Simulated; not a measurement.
# Quasiparticle gap of ZrSe2 (1T monolayer)

Aim: the quasiparticle gap of ZrSe2 (1T monolayer), starting from PBE.

Method: PBE, then G0W0 on it, plane waves, PAW.

## 1. The structure

The cell holds 3 atoms: 1 Zr and 2 Se. Cell: a = 3.764 Å, b = 3.764 Å, c = 29.600 Å, α = 90.0°, β = 90.0°, γ = 120.0°. Vacuum lies along c.

The structure was relaxed with PBE-D3(BJ). The runs that relaxed it are not among those shown. The Coulomb interaction is cut off across the vacuum.

## 2. Bands along the symmetry lines

Levels along a band path and on the mesh show where this functional puts the band edges.

This step: DFT, PBE, plane waves, PAW; PAW set soft_1.

File input.yaml:

```yaml
crystal:
  lattice:
    - [3.7636577086, 0.0, 0.0]
    - [-1.8818288543, 3.2594231868, 0.0]
    - [0.0, 0.0, 29.6]
  atoms:
    - { symbol: Zr, position: [0.0, 0.0, 0.5] }
    - { symbol: Se, position: [0.3333333333, 0.6666666667, 0.5536515702] }
    - { symbol: Se, position: [0.6666666667, 0.3333333333, 0.4463484298] }
  periodic: [true, true, false]
kpoints:
  mp_grid: { grid: [6, 6, 1] }
  band_path:
    path:
      - [0, 0, 0]
      - [0.5, 0, 0]
      - [0.3333333333333, 0.3333333333333, 0]
      - [0, 0, 0]
    npoints: 10
hamiltonian:
  xc: pbe
  pseudopotentials: { kind: paw, paw: { folder: soft_1 } }
scf:
  occupations: { method: fermi_dirac, width: 0.02 }
  n_extra_bands: 5
output:
  eigenvalues: true
  write_density: true
  write_potential: true
  elf: true
  volumetric_format: npy
```

Launch:

```console
dft run input.yaml --threads 8 --pin off --max-ram 17510MiB --backend cpu --events-out ev --progress --plain --runs-dir out
```

Numbers of over 12 decimals in the logs are rounded to 6 here.

What it wrote:

```text
scf.n_extra_bands = 5 over 22 filled bands (N_el = 44.0): the run solves 27 bands
Engine: dft, aarch64-unknown-linux-gnu
Pseudopotentials: kind: paw
Pseudopotential: Zr, paw, valence charge 12, recommended cutoff 420 eV (normal), soft_1/Zr.paw
Pseudopotential: Se, paw, valence charge 16, recommended cutoff 420 eV (normal), soft_1/Se.paw
Functional definition: PBE
  parameter kappa = 0.804
  parameter beta = 0.066725
  exchange = pbe_x(kappa = kappa, mu = beta*pi^2/3)
  correlation = pbe_c(beta = beta)
Crystal: 3 atoms, lattice volume = 363.114 Å³
Basis set: ecut = 420 eV, 7131 PW (Γ)
Bands: 27, of which v1, the nominal top of the filled ones, is band 22 counted from 1 (21 counted from 0)
Symmetry: 12 space group operations
Space group: P-3m1 (ITA 164), of the structure as read, at distance tolerance 7.1e-5 Å
k-points: 7 of 36
Non-local potential: Zr, projectors of the file, l = 0: 3, l = 1: 2, l = 2: 2, l = 3: 1
Non-local potential: Se, projectors of the file, l = 0: 2, l = 1: 2, l = 2: 3, l = 3: 1
PAW form: soft (Blöchl's): semilocal exchange-correlation on the pseudo side does not see the compensation charge
PAW one-centre angular grid: Zr, 590 points (default); XC on 64 Gauss nodes
PAW one-centre angular grid: Se, 590 points (default); XC on 64 Gauss nodes
Initial density: superposition of atomic densities (neutral atoms: chi_scale 0, normalization atom)
Initial wavefunctions: pseudopotential atomic-orbital guess
Functional: x = pbe(κ = 0.804, μ = 0.219515), c = pbe(β = 0.066725)
SCF iter   1: F=—  HF=-15126.574140 eV  |F-HF|=—  |Δ(HF+E_count)|=         —  Δρ=1.76e-2  dr2=1.74e0  ethr=3.10e-3  ⟨swp⟩=13.7  Hψ=1173  notcnv=0
preconditioner: auto → Resta (q_TF=auto, 1.919 Å⁻¹)  ε∞=1.9  [insulator: Δε(μ)=1.007 eV  Ē_g=8.370 eV  σ=0.020 eV  W_gap=1.00  n_scr=18 (ndim 8)  ℏωp=7.8 eV  f_vac=0.761  D(μ)=0.00/eV (n_scr^D=0)  ε∞_Penn≈1.9  vacuum switching on, ρ_ref=5.1e-3 e/Å³]
SCF iter   2: F=—  HF=-15126.124669 eV  |F-HF|=—  |Δ(HF+E_count)|=   4.49e-1  Δρ=7.49e-3  dr2=3.18e-1  ethr=3.10e-3  ⟨swp⟩=4.0  Hψ=434  notcnv=0  defer=6
SCF iter   3: F=—  HF=-15126.099529 eV  |F-HF|=—  |Δ(HF+E_count)|=   2.51e-2  Δρ=4.74e-3  dr2=1.54e-1  ethr=7.23e-4  ⟨swp⟩=3.6  Hψ=346  notcnv=0  defer=6
SCF iter   4: F=—  HF=-15126.078624 eV  |F-HF|=—  |Δ(HF+E_count)|=   2.09e-2  Δρ=1.82e-3  dr2=9.45e-3  ethr=3.50e-4  ⟨swp⟩=3.4  Hψ=346  notcnv=0  defer=6
SCF iter   5: F=—  HF=-15126.079278 eV  |F-HF|=—  |Δ(HF+E_count)|=   6.54e-4  Δρ=2.92e-4  dr2=4.63e-4  ethr=2.15e-5  ⟨swp⟩=3.6  Hψ=355  notcnv=0  defer=5
SCF iter   6: F=—  HF=-15126.079337 eV  |F-HF|=—  |Δ(HF+E_count)|=   5.83e-5  Δρ=1.21e-4  dr2=2.92e-5  ethr=1.05e-6  ⟨swp⟩=3.1  Hψ=389  notcnv=0  defer=5
SCF iter   7: F=—  HF=-15126.079336 eV  |F-HF|=—  |Δ(HF+E_count)|=   4.86e-7  Δρ=2.54e-5  dr2=1.66e-6  ethr=6.64e-8  ⟨swp⟩=3.1  Hψ=315  notcnv=0  defer=5
SCF iter   8: F=—  HF=-15126.079336 eV  |F-HF|=—  |Δ(HF+E_count)|=   1.56e-7  Δρ=7.09e-6  dr2=1.17e-7  ethr=3.78e-9  ⟨swp⟩=3.1  Hψ=321  notcnv=0  defer=5
SCF iter   9: F=-15126.079336 eV  HF=-15126.079336 eV  |F-HF|=6.21e-9  |Δ(HF+E_count)|=   9.43e-9  Δρ=8.31e-7  dr2=4.65e-9  ethr=2.27e-10  ⟨swp⟩=11.3  Hψ=715  notcnv=0
SCF 1 converged in 9 iterations: F = -15126.079336 eV  dr2 = 4.65e-9
  greatest PAW one-centre occupation: 1.000 electrons in one spin orbital (limit 2), on the Se atom at site 2 (counted from 0), in its partial waves of l = 2
NSCF: frozen V_eff on 31 k-points
WARN: The output density's exchange-correlation potential varies sharply where the density is thin. Do not read a vacuum level from v_tot or v_xc, or from such a field of the output density. On a cell that repeats whose density bears no net charge and no dipole along the vacuum's axis use v_es (v_loc + v_h of the components); under efield.dipole_correction with no amplitude use v_es + v_field, which holds any externa [...]
SCF converged after 9 iterations
Free energy (F): -15126.079336 eV
Harris-Foulkes:  -15126.079336 eV  (|F-HF|=6.21e-9)
Internal energy: -15126.079333 eV  (E = F + TS)
E sigma→0 (E₀):  -15126.079335 eV
Entropy (-TS):   -0.000003 eV (-0.001 meV/atom)
Fermi energy:    -5.342320 eV
--- Per-component energies (eV) ---
  E_band       = -1522.487326
  E_kinetic    = 537.204580
  E_local      = -88078.475421  (includes V_loc(G=0)·N_el)
  E_nonlocal   = -636.261801
  E_hartree    = 43744.622342
  E_xc         = -325.814853
  E_vxc        = -364.609964  (∫ρ·V_xc dr)
  E_paw        = -7223.280308  (= ΣΔE_a)
  E_vpaw       = -469.583091  (= ΣTr[D̂ρ^β])
  E_aug_tail   = -0.000783  (compensation charges beyond the density's cutoff)
  E_ewald      = 36855.926911
  E_smearing   = -0.000003  (= −TS)
  E_closure    = -0.000000  (closes the sum)
  Σ components = -15126.079336   (vs F -15126.079336, Δ=0.00e0)
--- Band table (eV; the first three rows and the last of 7) ---
  k-point 0: bands = [... 18 lower, -8.0573, -6.7532, -5.5383, -5.5383, -4.4470, -4.4470, -3.9018, -1.0521, ... 1 higher]
  k-point 1: bands = [... 18 lower, -7.9445, -7.1724, -6.3167, -6.2182, -4.5027, -3.6889, -3.4027, -1.9485, ... 1 higher]
  k-point 2: bands = [... 18 lower, -8.2987, -7.9174, -6.7568, -6.6176, -4.9536, -3.1006, -2.8459, -1.2781, ... 1 higher]
  k-point 6: bands = [... 18 lower, -9.0228, -7.7191, -7.7191, -7.5742, -3.6659, -3.1293, -3.1293, -1.1247, ... 1 higher]
```

Elapsed: 1.8 s, on 8 threads of Arm Neoverse V1, shared host; peak memory 0.72 GiB; 12 s of CPU time.

Numbers from this step:

* filled bands: 22
* gap: 0.4000 eV
* valence top at: Γ
* conduction bottom at: M
* least direct gap: 1.091 eV
* cell height: 29.60 Å
* thickness between outer atoms: 3.176 Å
* ionisation potential (top face): 5.538 eV
* electron affinity (top face): 5.138 eV

Over mesh and path the gap is 0.400 eV, from k = Γ to k = (0.500, 0.000, 0.000). The least direct gap found is 1.091 eV, at k = Γ. The program's warnings for this run: xc potential rough in thin density.

Electronic bands along the path, in eV, zero at the top of the highest nominally filled band:

```
  point  band 19  band 20  band 21  band 22  band 23  band 24  band 25  band 26
      Γ    -2.52    -1.22     0.00     0.00     1.09     1.09     1.64     4.49
halfway    -2.57    -2.35    -0.97    -0.86     0.80     2.21     2.43     3.68
      M    -2.63    -2.48    -1.56    -1.06     0.40     2.62     3.00     4.76
halfway    -2.55    -2.42    -2.11    -1.63     1.20     2.58     2.72     4.15
      K    -3.48    -2.18    -2.18    -2.04     1.87     2.41     2.41     4.41
halfway    -2.88    -2.12    -1.77    -0.87     1.37     1.76     2.76     3.74
      Γ    -2.52    -1.22     0.00     0.00     1.09     1.09     1.64     4.49
```

Valence density in the ca plane at fractional y = 0.000, with atoms of Zr within 0.2 Å of it. It is the smooth field of the valence electrons, not physical close to the nuclei.

Ten steps, logarithmic in the rise over the least value, from '0' (0.0 e/Å³) to '9' (4.1 e/Å³), each cell a mean:
```
00000000000000000012248999742210000000000000
00000000000000000122346888643211000000000000
00000000000000001123444555443321000000000000
00000000000000001234444333444432100000000000
00000000000000001244544333445442100000000000
00000000000000001234444333444432100000000000
00000000000000001234444444444432100000000000
00000000000000000123345676543321000000000000
00000000000000000112247999742211000000000000
00000000000000000011248999842110000000000000
```
Columns run along c (16.0 Å, from fractional 0.20 to 0.74 of the cell), rows up along a (3.8 Å). Atoms in or near the plane, at fractional coordinates: Zr at (0.50, 0.00).

ELF in the ca plane at fractional y = 0.000, with atoms of Zr within 0.2 Å of it. It is the smooth field of the valence electrons, not physical close to the nuclei.

Ten even steps from '0' (0.00) to '9' (0.76), each cell a mean:
```
00000000000000000001028969811100000000000000
00000000000000000123325998523321000000000000
00000000000000012467752333257764210000000000
00000000000000125799985212689987520000000000
00000000000000136899997424799998631000000000
00000000000000135899997323799998531000000000
00000000000000013688874212479876310000000000
00000000000000001245533676335542100000000000
00000000000000000012117999711210000000000000
00000000000000000000029737920000000000000000
```
Columns run along c (16.0 Å, from fractional 0.20 to 0.74 of the cell), rows up along a (3.8 Å). Atoms in or near the plane, at fractional coordinates: Zr at (0.50, 0.00).

## 3. The quasiparticle correction

G0W0 replaces the xc potential by a self-energy built once from the orbitals of the start. Levels are corrected in the window of bands that the input names, at points of the mesh.

This step: G0W0 on PBE, plane waves, PAW; PAW set soft_1.

input.yaml, the sections that differ from step 2:

```yaml
kpoints:
  mp_grid: { grid: [6, 6, 1] }
scf:
  occupations: { method: fixed }
  convergence: { dr2_threshold: 1.0e-10 }
gw:
  n_empty_bands: 535
  ecut_chi: 75.0
  qp_bands: [v2, c2]
  qp_kpoints: band_edges
  screening: { model: contour_deformation }
# crystal, hamiltonian: as in step 2
# output: removed
```

What it wrote:

```text
[...]
Crystal: 3 atoms, lattice volume = 363.114 Å³
Basis set: ecut = 420 eV, 7131 PW (Γ)
Bands: 27, of which v1, the nominal top of the filled ones, is band 22 counted from 1 (21 counted from 0)
Symmetry: 12 space group operations
[...]
k-points: 7 of 36
[...]
SCF iter   1: F=—  HF=-15126.570837 eV  |F-HF|=—  |Δ(HF+E_count)|=         —  Δρ=1.76e-2  dr2=1.74e0  ethr=3.10e-3  ⟨swp⟩=6.7  Hψ=798  notcnv=0  defer=19
[...]
SCF iter  10: F=-15126.079336 eV  HF=-15126.079336 eV  |F-HF|=7.46e-11  |Δ(HF+E_count)|=  1.06e-10  Δρ=3.97e-8  dr2=3.07e-12  ethr=1.00e-12  ⟨swp⟩=16.3  Hψ=1025  notcnv=0
SCF 1 converged in 10 iterations: F = -15126.079336 eV  dr2 = 3.07e-12
[...]
NSCF: frozen V_eff on 7 k-points
G₀W₀ screening: q 1/7
[... further progress lines ...]
SCF converged after 10 iterations
Free energy (F): -15126.079336 eV
[...]
Internal energy: -15126.079336 eV  (E = F + TS)
E sigma→0 (E₀):  -15126.079336 eV
Fermi energy:    -5.538258 eV
[...]
--- Band table (eV; the first three rows and the last of 7) ---
  k-point 0: bands = [... 18 lower, -8.0573, -6.7532, -5.5383, -5.5383, -4.4470, -4.4470, -3.9018, -1.0521, ... 1 higher]
  k-point 1: bands = [... 18 lower, -7.9444, -7.1724, -6.3167, -6.2181, -4.5027, -3.6889, -3.4027, -1.9485, ... 1 higher]
  k-point 2: bands = [... 18 lower, -8.2986, -7.9174, -6.7568, -6.6175, -4.9535, -3.1006, -2.8459, -1.2781, ... 1 higher]
  k-point 6: bands = [... 18 lower, -9.0228, -7.7191, -7.7191, -7.5741, -3.6659, -3.1293, -3.1293, -1.1247, ... 1 higher]
--- G₀W₀: contour deformation, 8 samples at zero and on the imaginary axis and 2 off it, 36 q-points, 535 empty bands' worth ---
  eigenvalues of the whole cell's RPA ε∞ on this k-mesh (on a slab, of 1 + 4πα/V) = 1.1702, 5.7415, 5.7415; static W/v taken at q = 0 is 0.391930
  bands read: the sum over 557 bands ends inside a degenerate multiplet in 1 slot, whose members it reads at an even weight; the widest, k=6: bands 557 to 558 (counted from 1) at 1/2 each
  gw.qp_kpoints: band_edges: 6 of 7 stored k-points solved, in 1 pass; an edge of the gap read off the rows below is read off those points alone
    valence top: of the k-points left out ik 6 came nearest to being solved in a further pass, in band 22 (counted from 1, as in the quasiparticle table): it holds the edge there only if its correction is more favourable than any solved in that band by at least 2.013 eV; those differ by 0.115 eV
    conduction bottom: of the k-points left out ik 6 came nearest to being solved in a further pass, in band 23 (counted from 1, as in the quasiparticle table): it holds the edge there only if its correction is more favourable than any solved in that band by at least 1.472 eV; those differ by 0.114 eV
    ik  band        ε_KS         Σx   Σc(E_QP)       V_xc       Z   E_QP_lin       E_QP  E_QP is
     0    21     -5.5383   -17.4394     1.4107   -15.6842  0.6909    -5.8906    -5.8827  root
     0    22     -5.5383   -17.4394     1.4107   -15.6842  0.6909    -5.8906    -5.8827  root
     0    23     -4.4470   -10.5621    -4.8125   -15.9466  0.6737    -3.8477    -3.8749  root
     0    24     -4.4470   -10.5621    -4.8125   -15.9466  0.6737    -3.8477    -3.8749  root
     1    21     -6.3167   -16.7880     1.9111   -14.4432  0.6773    -6.7647    -6.7503  root
     1    22     -6.2181   -16.7717     1.2201   -15.2306  0.6818    -6.5461    -6.5392  root
     1    23     -4.5027   -10.3046    -4.5648   -15.3877  0.6757    -3.9631    -3.9844  root
     1    24     -3.6889   -11.1091    -4.8402   -16.4785  0.6600    -3.1346    -3.1596  root
     2    21     -6.7568   -17.0707     2.0810   -14.5686  0.6655    -7.1940    -7.1779  root
     2    22     -6.6175   -17.1364     1.7345   -15.0040  0.6764    -7.0275    -7.0154  root
     2    23     -4.9535    -9.9811    -4.2177   -14.6682  0.6830    -4.4680    -4.4841  root
     2    24     -3.1006   -10.8866    -5.6506   -17.1369  0.6446    -2.4724    -2.5009  root
     3    21     -7.0944   -16.9645     2.2556   -14.2444  0.6607    -7.5793    -7.5590  root
     3    22     -6.5984   -17.3942     1.9589   -15.0008  0.6777    -7.0475    -7.0330  root
     3    23     -5.1382   -10.1442    -4.0367   -14.6393  0.6844    -4.6653    -4.6798  root
     3    24     -2.9161   -11.0352    -6.0617   -17.7474  0.6387    -2.2227    -2.2656  root
     4    21     -7.3056   -16.7831     1.7598   -14.6917  0.6578    -7.6440    -7.6371  root
     4    22     -6.4050   -17.2444     1.9812   -14.8408  0.6745    -6.8413    -6.8274  root
     4    23     -4.1657   -10.1430    -4.9417   -15.6131  0.6646    -3.6138    -3.6373  root
     4    24     -3.7791   -10.5081    -4.4286   -15.4027  0.6657    -3.2971    -3.3132  root
     5    21     -7.6340   -17.0164     2.1860   -14.4367  0.6520    -8.0396    -8.0277  root
     5    22     -7.0652   -17.1498     2.2218   -14.4921  0.6606    -7.5183    -7.5010  root
     5    23     -4.2848   -10.4125    -4.4357   -15.3226  0.6707    -3.7918    -3.8104  root
     5    24     -3.1895   -10.5236    -5.3752   -16.4600  0.6481    -2.6033    -2.6284  root
```

Wall time 2.3 min (8 threads); peak memory 5.5 GiB.

Numbers from this step:

```yaml
bands_summed: 557
plane_waves_in_the_screening_matrix: 551
q_points_in_the_mesh: 36
g0w0_gap_over_the_corrected_points: 1.203 eV
k_of_the_valence_top: 0, 0, 0
k_of_the_conduction_bottom: 0, -0.5, 0
starting_gap_on_the_mesh: 0.4000 eV
z_at_the_valence_top: 0.6909
z_at_the_conduction_bottom: 0.6844
least_direct_g0w0_gap_over_the_corrected_points: 2.008 eV
```

Over 6 of 7 irreducible mesh points the G0W0 gap is 1.203 eV, from k = Γ to k = (0.000, -0.500, 0.000). The PBE gap of this run on the mesh is 0.400 eV. The two states that bound the G0W0 gap lie that far apart at the start, so the correction of the gap is 1.203 − 0.400 = +0.803 eV.

Labels follow the order of the start: v1 is the top filled band, c1 the lowest empty one; levels that stay degenerate share a row, the window can cut a multiplet, doubted levels are not marked in this list, bands outside the window were not corrected, and the list may be a part of the corrected levels. The levels before and after the correction (eV, zero at the valence-band top of each column):

```
           conduction bottom  valence top
Kohn-Sham               0.40         0.00
     G0W0               1.20         0.00
```

```
                   level  occupation  energy (eV)
Kohn-Sham        Γ v2-v1           2        0.000
Kohn-Sham        Γ c1-c2           0        1.091
Kohn-Sham  (0 -0.5 0) v2           2       -1.556
Kohn-Sham  (0 -0.5 0) v1           2       -1.060
Kohn-Sham  (0 -0.5 0) c1           0        0.400
Kohn-Sham  (0 -0.5 0) c2           0        2.622
     G0W0        Γ v2-v1           2        0.000
     G0W0        Γ c1-c2           0        2.008
     G0W0  (0 -0.5 0) v2           2       -1.676
     G0W0  (0 -0.5 0) v1           2       -1.150
     G0W0  (0 -0.5 0) c1           0        1.203
     G0W0  (0 -0.5 0) c2           0        3.617
```

The parts of the quasiparticle energy for the two states that bound the G0W0 gap, in eV on the run's own scale (QP = start + Σx + Σc − Vxc, with Σc at the quasiparticle energy):

```
             edge                       k  band   start       Σx      Σc      Vxc      Z      QP
      valence top                       Γ    21  −5.538  −17.439   1.411  −15.684  0.691  −5.883
conduction bottom  (0.000, -0.500, 0.000)    23  −5.138  −10.144  −4.037  −14.639  0.684  −4.680
```

(Continued in part 2 of 2.)

[Paths, hosts, dates, memory and timing lines, banners, echoed tables and standing remarks are left out of the program output.]

[Logs are printed without paths, hosts, clocks, repeated set-up lines and the standing remarks that a program may print on its own settings, such as how far it seeks lower states.]

[Runs of the session that timed out or met a known fault of the program may be left out.]

[Cells called generated may have been cut or substituted from an entry of the Crystallography Open Database or the Materials Project.]

[Hosts, paths, dates, database ids (printed as entryN), source tags and the programs' standing remarks are cut or masked in the printed files.]
